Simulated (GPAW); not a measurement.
**Near-edge structure at the B K edge of Fe2B (I4/mcm)**

What does one-electron theory with a core hole give for the B K edge of Fe2B (I4/mcm)?

Calculated with GPAW 26.7.0; X-ray absorption from dipole matrix elements to empty bands, plane-wave PAW LDA.

The database entry behind the starting cell differs from later determinations by our own check (0.1 to 0.3 % short, probably kX units), so it need not match the best structure at ambient conditions.

### 1. The starting structure

Symmetry: I4/mcm, No. 140, tetragonal system. Conventional cell: a = 5.099 Å, b = 5.099 Å, c = 4.240 Å, α = 90.00°, β = 90.00°, γ = 90.00°. Nearest to Fe lie 4 B at 2.18 Å and 3 Fe at 2.41 to 2.43 Å. Nearest to B lie 2 B at 2.12 Å and 8 Fe at 2.18 Å. Farther neighbours are not listed.

### 2. The field without a hole

A plain self-consistent run shows whether there is a gap and which moments survive; both decide the set-up of the core-hole run.

File scf.py:

```python
import numpy as np
from ase import Atoms
from ase.parallel import parprint, paropen
from gpaw import GPAW, PW, FermiDirac, Mixer, MixerDif, setup_paths
from gpaw.test import gen
setup_paths.insert(0, '.')
gen('B', name='nch1s', xcname='LDA', corehole=(1, 0, 0), write_xml=True)
from gpaw.mpi import world
world.barrier()

atoms = Atoms('Fe4B2',
    cell=[[-2.5495, 2.5495, 2.12],
     [2.5495, -2.5495, 2.12],
     [2.5495, 2.5495, -2.12]],
    scaled_positions=[[0.667, 0.833, 0.5],
     [0.833, 0.333, 0.166],
     [0.333, 0.167, 0.5],
     [0.167, 0.667, 0.834],
     [0.25, 0.25, 0],
     [0.75, 0.75, 0]],
    magmoms=[4.0, 4.0, 4.0, 4.0, 0.0, 0.0],
    pbc=True)
atoms.calc = calc = GPAW(legacy_gpaw=True, mode=PW(430, force_complex_dtype=True), xc='LDA', setups={4: 'nch1s'},
    kpts={'size': (8, 8, 8), 'gamma': True}, occupations=FermiDirac(0.05),
    charge=0, mixer=MixerDif(0.05, 8, 50), maxiter=150,
    convergence={'density': 0.0001, 'eigenstates': 1e-6}, txt='scf.txt')
energy = atoms.get_potential_energy() + calc.get_reference_energy()
ef = calc.get_fermi_level()
out = dict(energy=energy, fermi=ef, forces=atoms.get_forces().tolist(), magmoms=atoms.get_magnetic_moments().tolist())
parprint(f'all-electron energy {energy:.4f} eV, Fermi level {ef:.4f} eV')
ev = np.array([[calc.get_eigenvalues(k, s) for k in range(len(calc.get_ibz_k_points()))] for s in range(calc.get_number_of_spins())])
out['homo'], out['lumo'], out['counts'] = ev[ev < ef].max(), ev[ev > ef].min(), sorted(set((ev < ef).sum((0, 2)).tolist()))
out['filled'] = (ev[:, 0] < ef).sum(1).tolist()
import json
with paropen('out.json', 'w') as f:
    json.dump(out, f)
```

Run with:

```
$ OMP_NUM_THREADS=1 mpirun -n 4 gpaw python scf.py
```

Numbers of over 12 decimals in the logs are rounded to 6 here.

Output:

```text
Input parameters:
  convergence: {density: 0.0001,
                eigenstates: 1e-06}
  kpts: {gamma: True,
         size: (8, 8, 8)}
  maxiter: 150
  mixer: {backend: pulay,
          beta: 0.05,
          method: difference,
          nmaxold: 8,
          weight: 50}
  mode: {ecut: 430.0,
         force_complex_dtype: True,
         name: pw}
  occupations: {fixmagmom: False,
                name: fermi-dirac,
                width: 0.05}
  setups: {4: nch1s}

Initialize ...

[... PAW data sets ...]

Reference energy: -139556.986053  # eV

Spin-polarized calculation.
Initial magnetic moment: 16.000000

[... convergence settings ...]
Symmetries present (total): 4
  [... symmetry matrices ...]

512 k-points: 8 x 8 x 8 Monkhorst-Pack grid + [1/16,1/16,1/16]
78 k-points in the irreducible part of the Brillouin zone
       k-points in crystal coordinates                weights
   0:     0.00000000    0.00000000    0.00000000          1/512
   1:     0.12500000   -0.12500000    0.00000000          4/512
   2:     0.12500000   -0.12500000    0.12500000          4/512
   3:     0.12500000    0.00000000    0.00000000          8/512
   4:     0.12500000    0.12500000   -0.12500000          2/512
   5:     0.25000000   -0.25000000   -0.12500000          4/512
   6:     0.25000000   -0.25000000    0.00000000          4/512
   7:     0.25000000   -0.25000000    0.12500000          4/512
   8:     0.25000000   -0.25000000    0.25000000          4/512
   9:     0.25000000   -0.12500000   -0.12500000          8/512
          ...
  77:     0.50000000    0.50000000    0.50000000          1/512

Wave functions: Plane wave expansion
  Cutoff energy: 430.000 eV
  Number of coefficients (min, max): 1096, 1143
  Pulay-stress correction: 0.000000 eV/Ang^3 (de/decut=0.000000)
  Using FFTW library
  Wavefunction extrapolation:
    Improved wavefunction reuse through dual PAW basis

Occupation numbers: Fermi-Dirac:
  width: 0.0500  # eV

Eigensolver
   Davidson(niter=2)

Densities:
  Coarse grid: 21*21*21 grid
  Fine grid: 42*42*42 grid
  Total Charge: 0.000000

Density mixing:
  Method: difference
  Backend: pulay
  Linear mixing parameter: 0.05
  old densities: 8
  Width of damping distribution: 1.1
  Damping of long wavelength oscillations: 50

[... Hamiltonian set-up ...]
Number of atoms: 6
Number of atomic orbitals: 44
Number of bands in calculation: 37
Number of valence electrons: 38
Bands to converge: occupied

... initialized

Initializing position-dependent things.

Density initialized from atomic densities
Creating initial wave functions:
  37 bands from LCAO basis set

         B
        Fe    Fe

         B
            Fe    Fe

Atomic positions and initial magnetic moments

Positions:
   0 Fe     1.697967    0.851533    2.120000    ( 0.0000,  0.0000,  4.0000)
   1 Fe    -0.851533    1.697967    2.120000    ( 0.0000,  0.0000,  4.0000)
   2 Fe     0.851533    1.697967    0.000000    ( 0.0000,  0.0000,  4.0000)
   3 Fe     3.401033    0.851533    0.000000    ( 0.0000,  0.0000,  4.0000)
   4 B      0.000000    0.000000    1.060000    ( 0.0000,  0.0000,  0.0000)
   5 B      0.000000    0.000000    3.180000    ( 0.0000,  0.0000,  0.0000)

Unit cell:
           periodic     x           y           z      points  spacing
  1. axis:    yes   -2.549500    2.549500    2.120000    21     0.1552
  2. axis:    yes    2.549500   -2.549500    2.120000    21     0.1552
  3. axis:    yes    2.549500    2.549500   -2.120000    21     0.1717

  Lengths:   4.182619   4.182619   4.182619
  Angles:  104.886585 104.886585 119.090267

Effective grid spacing dv^(1/3) = 0.1812

iter:   1   -55.614650                   +16.0281
iter:   2   -57.012368   -0.52  -1.32    +11.7031
iter:   3   -57.075014   -1.59  -1.38    +8.3776
iter:   4   -57.149354   -2.16  -1.67    +7.5188
iter:   5   -57.267302   -2.19  -1.65    +7.3578
iter:   6   -57.318470   -1.77  -1.70    +7.0489
iter:   7   -57.319009   -2.74  -2.13    +7.1600
iter:   8   -57.310520c  -3.34  -2.10    +7.1700
iter:   9   -57.330424   -2.83  -2.12    +7.1087
iter:  10   -57.348437   -2.82  -1.99    +7.0463
iter:  11   -57.323556   -2.60  -1.92    +7.0319
iter:  12   -57.288562   -2.71  -2.05    +7.0393
iter:  13   -57.290389   -3.82  -2.55    +7.0367
iter:  14   -57.295699c  -4.11  -2.48    +7.0027
iter:  15   -57.287698c  -2.68  -2.35    +6.9835
iter:  16   -57.288078c  -3.14  -3.28    +7.0073
iter:  17   -57.288650c  -3.34  -3.20    +6.9298
iter:  18   -57.288907c  -3.45  -3.17    +6.8936
iter:  19   -57.288890c  -3.69  -3.08    +6.8554
[...]
iter:  34   -57.288340c  -4.51  -3.68    +6.8672
iter:  35   -57.288167c  -4.59  -3.48    +6.8610
iter:  36   -57.288177c  -5.86  -3.91    +6.8624
iter:  37   -57.288177c  -6.53c -4.03c   +6.8623

Converged after 37 iterations.

Dipole moment: (0.000000, -0.000000, -0.000000) |e|*Ang

Total magnetic moment: (0.000000, 0.000000, 6.862273)
Local magnetic moments:
   0 Fe ( 0.000000,  0.000000,  1.769734)
   1 Fe ( 0.000000,  0.000000,  1.769734)
   2 Fe ( 0.000000,  0.000000,  1.769734)
   3 Fe ( 0.000000,  0.000000,  1.769734)
   4 B  ( 0.000000,  0.000000, -0.040846)
   5 B  ( 0.000000,  0.000000, -0.040846)

Energy contributions relative to reference atoms: (reference = -139556.986053)

Kinetic:        +20.543134
Potential:      -17.229013
External:        +0.000000
XC:             -61.119100
Entropy (-ST):   -0.043401
Local:           +0.538502
SIC:             +0.000000
--------------------------
Free energy:    -57.309877
Extrapolated:   -57.288177

Spin contamination: 0.322064 electrons
Showing only first 2 kpts
                      Up                     Down
 Kpt  Band  Eigenvalues  Occupancy  Eigenvalues  Occupancy
  0    17      9.39930    1.00000     11.15646    0.00063
  0    18      9.94367    1.00000     11.59416    0.00000
  0    19      9.94367    1.00000     11.59416    0.00000
  0    20     10.38237    0.99970     12.18946    0.00000

  1    17      9.55354    1.00000     11.32998    0.00002
  1    18      9.93465    1.00000     11.60374    0.00000
  1    19     10.03019    1.00000     11.72095    0.00000
  1    20     10.39549    0.99961     12.20732    0.00000

Fermi level: 10.78799

No gap
No difference between direct/indirect transitions

Forces in eV/Ang:
  0 Fe    0.03283   -0.03282    0.00000
  1 Fe    0.03282    0.03283    0.00000
  2 Fe   -0.03283    0.03282    0.00000
  3 Fe   -0.03282   -0.03283    0.00000
  4 B     0.00000    0.00000    0.00002
  5 B     0.00000    0.00000   -0.00002
Scalar-relativistic atomic LDA calculation for B (Boron, Z=5)
Core hole in 1s state (1s occupation: 2.0)
300 radial gridpoints.
|------------------------------------------------|
|------------------------------------------------|
[... the atom generator's iteration count ...]

Energy contributions:
-------------------------
Kinetic:      +24.180604
XC:            -3.523894
Potential:    -45.007336
-------------------------
Total:        -24.350626

state      eigenvalue         ekin         rmax
-----------------------------------------------
1s^2.0 :    -6.565858    10.670813        0.212
2s^2.0 :    -0.344821     1.048488        1.518
2p^1.0 :    -0.136481     0.742001        1.561
-----------------------------------------------
(units: Bohr and Hartree)

Generating PAW setup
Kinetic energy of the core from tauc = 21.348427
Cutoffs:
rc(s)=1.200
rc(p)=1.200
rc(d)=1.200
rc(vbar)=1.080
rc(comp)=1.200
rc(nct)=1.200

Kinetic energy of the core states: 21.341627
Charge: 0.0
Core electrons: 2.0
Valence electrons: 3.0
Pseudo-core charge: 0.117059
Shape function alpha=6.944
Pseudo-electron charge 3.110279
state    eigenvalue         norm
--------------------------------
2s(2) :    -0.344821     1.005361
*s    :     0.655179
2p(1) :    -0.136481     0.982498
*p    :     0.863519
*d    :     0.000000
--------------------------------

Diagonalizing with gridspacing h=0.050

state   all-electron     PAW
-------------------------------
2s:      -0.344821    -0.345234
2p:      -0.136481    -0.136840
*d:                    0.041809
*f:                    0.072211
-------------------------------
all-electron energy -139614.2742 eV, Fermi level 10.7880 eV
```

It took 90 s on 4 MPI ranks of Intel Xeon Platinum 8375C at 2.90GHz (Ice Lake), shared host; peak memory 0.28 GiB; 6 min of CPU time.

The mesh shows no gap, so the system is treated as a metal and the core electron is put at the Fermi level (neutral cell).

Site moments (μB): 1.77, 1.77, 1.77, 1.77, -0.04, -0.04.

### 3. Spectrum without a core hole, B atom 5

This cheap baseline ignores the attraction of the hole: it shows the absorber's empty states as they are in the ground state. The data set with a hole of occupation 0 only carries the core orbital.

The absorber has 2 B at 2.12 Å and 8 Fe at 2.18 Å (10-fold, site symmetry 422).

File xas.py:

```python
import numpy as np
from ase import Atoms
from ase.parallel import parprint, paropen
from gpaw import GPAW, PW, FermiDirac, Mixer, MixerDif, setup_paths
from gpaw.test import gen
setup_paths.insert(0, '.')
gen('B', name='nch1s', xcname='LDA', corehole=(1, 0, 0), write_xml=True)
from gpaw.mpi import world
world.barrier()

atoms = Atoms('Fe4B2',
    cell=[[-2.5495, 2.5495, 2.12],
     [2.5495, -2.5495, 2.12],
     [2.5495, 2.5495, -2.12]],
    scaled_positions=[[0.667, 0.833, 0.5],
     [0.833, 0.333, 0.166],
     [0.333, 0.167, 0.5],
     [0.167, 0.667, 0.834],
     [0.25, 0.25, 0],
     [0.75, 0.75, 0]],
    magmoms=[4.0, 4.0, 4.0, 4.0, 0.0, 0.0],
    pbc=True)
atoms.calc = calc = GPAW(legacy_gpaw=True, mode=PW(430, force_complex_dtype=True), xc='LDA', setups={4: 'nch1s'},
    kpts={'size': (10, 10, 10), 'gamma': True}, occupations=FermiDirac(0.1),
    charge=0, mixer=MixerDif(0.05, 8, 50), maxiter=150,
    convergence={'density': 0.0001, 'eigenstates': 1e-6}, txt='scf.txt')
energy = atoms.get_potential_energy() + calc.get_reference_energy()
ef = calc.get_fermi_level()
out = dict(energy=energy, fermi=ef, forces=atoms.get_forces().tolist(), magmoms=atoms.get_magnetic_moments().tolist())
parprint(f'all-electron energy {energy:.4f} eV, Fermi level {ef:.4f} eV')
ev = np.array([[calc.get_eigenvalues(k, s) for k in range(len(calc.get_ibz_k_points()))] for s in range(calc.get_number_of_spins())])
out['homo'], out['lumo'], out['counts'] = ev[ev < ef].max(), ev[ev > ef].min(), sorted(set((ev < ef).sum((0, 2)).tolist()))
out['filled'] = (ev[:, 0] < ef).sum(1).tolist()

from ase.units import Ha
from gpaw.xas import dipole_matrix_elements
nb = int(calc.get_number_of_electrons() / 2) + 56
top = nb
nscf = calc.fixed_density(kpts={'size': (6, 6, 6), 'gamma': True},
    convergence={'eigenstates': 1.0}, txt='nscf.txt')
nscf.diagonalize_full_hamiltonian(nbands=nb)
cell = atoms.cell.array
ops = [cell.T @ U.T @ np.linalg.inv(cell.T) for U in nscf.wfs.kd.symmetry.op_scc]
E = np.arange(-25, 34, 0.1)
fwhm = np.interp(E, [4, 25], [0.9, 3.5])
Y, X, zero, highest = 0, 0, 1e9, 1e9
for spin in range(nscf.get_number_of_spins()):
    wfs = nscf.wfs
    mine = wfs.bd.get_slice()  # this rank's bands
    A = dipole_matrix_elements(wfs.setups[4])
    eps = np.zeros((wfs.kd.nibzkpts, nb))
    d = np.zeros((3, A.shape[1], wfs.kd.nibzkpts, nb), complex)
    for kpt in wfs.kpt_u:
        if kpt.s == spin and 4 in kpt.P_ani:
            eps[kpt.k, mine] = kpt.eps_n * Ha
            d[:, :, kpt.k, mine] = (kpt.weight * wfs.nspins / 2) ** 0.5 * np.inner(A, kpt.P_ani[4])
    world.sum(eps)
    world.sum(d)
    T = np.einsum('amkn,bmkn->abkn', d, d.conj()).real
    T = sum(np.einsum('ai,ijkn,bj->abkn', R, T, R) for R in ops) / len(ops)
    empty = eps > ef
    zero, highest = min(zero, eps[empty].min()), min(highest, eps[:, top - 1].min())
    lines = [(eps, T, empty)] if spin == 0 else lines + [(eps, T, empty)]
for eps, T, empty in lines:
    f = np.einsum('aakn->akn', T).reshape(3, -1)
    x = eps.ravel() - zero
    w = np.interp(x, E, fwhm) / 2.35482
    g = np.exp(-0.5 * ((E[:, None] - x) / w) ** 2) / (w * (2 * np.pi) ** 0.5)
    Y = Y + (f * empty.ravel()) @ g.T
    X = X + (f * ~empty.ravel()) @ g.T
out.update(E=E.round(2).tolist(), xas=Y.tolist(), xes=X.tolist(), zero=zero, valid=highest - zero, nk=len(eps), nb=nb)
for i in range(0, len(E), 10):
    parprint(f'{E[i]:7.2f}', *(f'{v:10.3e}' for v in Y[:, i]))
import json
with paropen('out.json', 'w') as f:
    json.dump(out, f)
```

Run with:

```
$ OMP_NUM_THREADS=1 mpirun -n 4 gpaw python xas.py
```

Output:

```text
Input parameters:
  convergence: {density: 0.0001,
                eigenstates: 1e-06}
  kpts: {gamma: True,
         size: (10, 10, 10)}
  maxiter: 150
  mixer: {backend: pulay,
          beta: 0.05,
          method: difference,
          nmaxold: 8,
          weight: 50}
  mode: {ecut: 430.0,
         force_complex_dtype: True,
         name: pw}
  occupations: {fixmagmom: False,
                name: fermi-dirac,
[...]
2s:      -0.344821    -0.345234
2p:      -0.136481    -0.136840
*d:                    0.041809
*f:                    0.072211
-------------------------------
all-electron energy -139614.2725 eV, Fermi level 10.7887 eV
 -25.00 3.944e-251 3.944e-251 5.516e-251
 -24.00 2.218e-241 2.218e-241 3.089e-241
 -23.00 7.943e-232 7.943e-232 1.101e-231
 -22.00 1.811e-222 1.811e-222 2.495e-222
[...]
32.00  8.213e-04  8.213e-04  7.404e-04
  33.00  7.357e-04  7.357e-04  6.756e-04
[key lines of the parts left out:]
Converged after 26 iterations.
Dipole moment: (-0.000000, 0.000000, 0.000000) |e|*Ang
Free energy:    -57.375934
Fermi level: 10.78873
```

Wall time 3.1 min (4 MPI ranks); peak memory 0.5 GiB; 12 min of CPU time.

The B K spectrum, B atom 5, no core hole (energy from the lowest empty level; intensity scaled to a mean of 1 over the first 20 eV; polarised curves are means over the symmetry-equivalent atoms):

```tsv
E (eV)	isotropic	ε ⊥ c	ε ∥ c
-2.0	0.00	0.00	0.00
-1.0	0.00	0.00	0.00
0.0	0.20	0.19	0.22
1.0	0.47	0.50	0.41
2.0	0.67	0.69	0.63
3.0	0.97	1.03	0.84
4.0	0.79	0.83	0.70
5.0	1.14	1.26	0.90
6.0	1.61	1.62	1.60
7.0	1.20	1.14	1.30
8.0	1.23	0.79	2.12
9.0	1.03	0.61	1.85
10.0	1.64	1.04	2.83
11.0	2.15	1.65	3.13
12.0	1.55	1.60	1.46
13.0	0.86	1.11	0.36
14.0	0.74	1.00	0.22
15.0	0.72	0.95	0.26
16.0	0.60	0.74	0.31
17.0	0.59	0.71	0.34
18.0	0.70	0.84	0.41
19.0	0.80	0.94	0.51
20.0	0.84	0.96	0.60
21.0	0.79	0.88	0.61
22.0	0.65	0.70	0.53
23.0	0.50	0.52	0.47
24.0	0.46	0.44	0.50
25.0	0.52	0.48	0.60
26.0	0.62	0.57	0.73
27.0	0.70	0.65	0.81
28.0	0.73	0.69	0.81
29.0	0.73	0.71	0.76
30.0	0.73	0.74	0.72
31.0	0.72	0.74	0.68
32.0	0.69	0.71	0.64
```

Main maxima below 24 eV (height): 3.0 eV (0.97), 5.9 eV (1.62), 8.0 eV (1.23), 10.9 eV (2.15) and 20.1 eV (0.84). A K edge sees empty p states on the absorber.

The same matrix elements for filled bands give the B K emission of B atom 5 (ground-state approximation; energy from the lowest empty level, largest value 1):

```tsv
E (eV)	emission
-24.00	0.00
-23.25	0.00
-22.50	0.00
-21.75	0.00
-21.00	0.00
-20.25	0.00
-19.50	0.00
-18.75	0.00
-18.00	0.00
-17.25	0.00
-16.50	0.00
-15.75	0.00
-15.00	0.00
-14.25	0.00
-13.50	0.00
-12.75	0.00
-12.00	0.00
-11.25	0.01
-10.50	0.03
-9.75	0.06
-9.00	0.09
-8.25	0.11
-7.50	0.19
-6.75	0.32
-6.00	0.46
-5.25	0.54
-4.50	0.70
-3.75	0.96
-3.00	0.84
-2.25	0.42
-1.50	0.20
-0.75	0.14
0.00	0.07
0.75	0.00
1.50	0.00
2.25	0.00
3.00	0.00
```

Emission maxima: -3.4 eV (1.00).

### 4. Reference energy of the supercell

The photon energy needs a difference of total energies, so the cell and mesh of the coming hole run are first run without a hole.

scf.py: that of step 2 with these lines changed.

```diff
@@ -10,16 +10,28 @@
 
-atoms = Atoms('Fe4B2',
-    cell=[[-2.5495, 2.5495, 2.12],
-     [2.5495, -2.5495, 2.12],
-     [2.5495, 2.5495, -2.12]],
-    scaled_positions=[[0.667, 0.833, 0.5],
-     [0.833, 0.333, 0.166],
-     [0.333, 0.167, 0.5],
-     [0.167, 0.667, 0.834],
-     [0.25, 0.25, 0],
-     [0.75, 0.75, 0]],
-    magmoms=[4.0, 4.0, 4.0, 4.0, 0.0, 0.0],
+atoms = Atoms('Fe12B6',
+    cell=[[0, 5.099, 0],
+     [5.099, 0, 0],
+     [-2.5495, -2.5495, -6.36]],
+    scaled_positions=[[0.00033333, 0.16633333, 0.66666667],
+     [0.667, 0.833, 0],
+     [0.33366667, 0.49966667, 0.33333333],
+     [0.16633333, 0.66633333, 0.66666667],
+     [0.833, 0.333, 0],
+     [0.49966667, 0.99966667, 0.33333333],
+     [0.333, 0.167, 0],
+     [0.99966667, 0.83366667, 0.33333333],
+     [0.66633333, 0.50033333, 0.66666667],
+     [0.167, 0.667, 0],
+     [0.83366667, 0.33366667, 0.33333333],
+     [0.50033333, 0.00033333, 0.66666667],
+     [0.91666667, 0.91666667, 0.83333333],
+     [0.58333333, 0.58333333, 0.16666667],
+     [0.25, 0.25, 0.5],
+     [0.75, 0.75, 0.5],
+     [0.41666667, 0.41666667, 0.83333333],
+     [0.08333333, 0.08333333, 0.16666667]],
+    magmoms=[4.0, 4.0, 4.0, 4.0, 4.0, 4.0, 4.0, 4.0, 4.0, 4.0, 4.0, 4.0, 0.0, 0.0, 0.0, 0.0, 0.0, 0.0],
     pbc=True)
-atoms.calc = calc = GPAW(legacy_gpaw=True, mode=PW(430, force_complex_dtype=True), xc='LDA', setups={4: 'nch1s'},
-    kpts={'size': (8, 8, 8), 'gamma': True}, occupations=FermiDirac(0.05),
+atoms.calc = calc = GPAW(legacy_gpaw=True, mode=PW(430, force_complex_dtype=True), xc='LDA', setups={12: 'nch1s'},
+    kpts={'size': (4, 4, 4), 'gamma': True}, occupations=FermiDirac(0.1),
     charge=0, mixer=MixerDif(0.05, 8, 50), maxiter=150,
```

Run with:

```
$ OMP_NUM_THREADS=1 mpirun -n 4 gpaw python scf.py
```

Output:

```text
Input parameters:
  convergence: {density: 0.0001,
                eigenstates: 1e-06}
  kpts: {gamma: True,
         size: (4, 4, 4)}
  maxiter: 150
  mixer: {backend: pulay,
          beta: 0.05,
          method: difference,
          nmaxold: 8,
          weight: 50}
  mode: {ecut: 430.0,
         force_complex_dtype: True,
         name: pw}
  occupations: {fixmagmom: False,
                name: fermi-dirac,
[...]
<dir> UserWarning: Initial realspace grid (25,25,35) inconsistent with symmetries.
  warnings.warn(
<dir> UserWarning: Initial realspace grid (25,25,35) inconsistent with symmetries.
  warnings.warn(
<dir> UserWarning: Using symmetrized grid: (35,35,35).

  warnings.warn('Using symmetrized grid: ({},{},{}).\n'.format(*N_c))
<dir> UserWarning: Using symmetrized grid: (35,35,35).

  warnings.warn('Using symmetrized grid: ({},{},{}).\n'.format(*N_c))
all-electron energy -418842.8148 eV, Fermi level 10.7827 eV
[key lines of the parts left out:]
Converged after 35 iterations.
Dipole moment: (-0.000000, -0.000000, -0.000000) |e|*Ang
Free energy:   -172.128795
Fermi level: 10.78269
```

Wall time 3.6 min (4 MPI ranks); peak memory 0.68 GiB.

Reference energy: -418842.815 eV with the cores included.

[end of part 1 of 3]

[Banner, clock and machine lines of the logs are left out without a mark of their own.]

[Logs are printed without paths, hosts, clocks, repeated set-up lines and the standing remarks that a program may print on its own settings, such as how far it seeks lower states.]

[Hosts, paths, dates, database ids (printed as entryN), source tags and the programs' standing remarks are cut or masked in the printed files.]

[Lists of maxima count a maximum above −3 eV only where it reaches 4 % of the highest in the window and stands out from its surroundings by 2 % of it (1.5 % where it reaches 55 %); shoulders and weaker maxima are passed over, and of the rest the first, up to two pre-edge ones and the few strongest are named.]
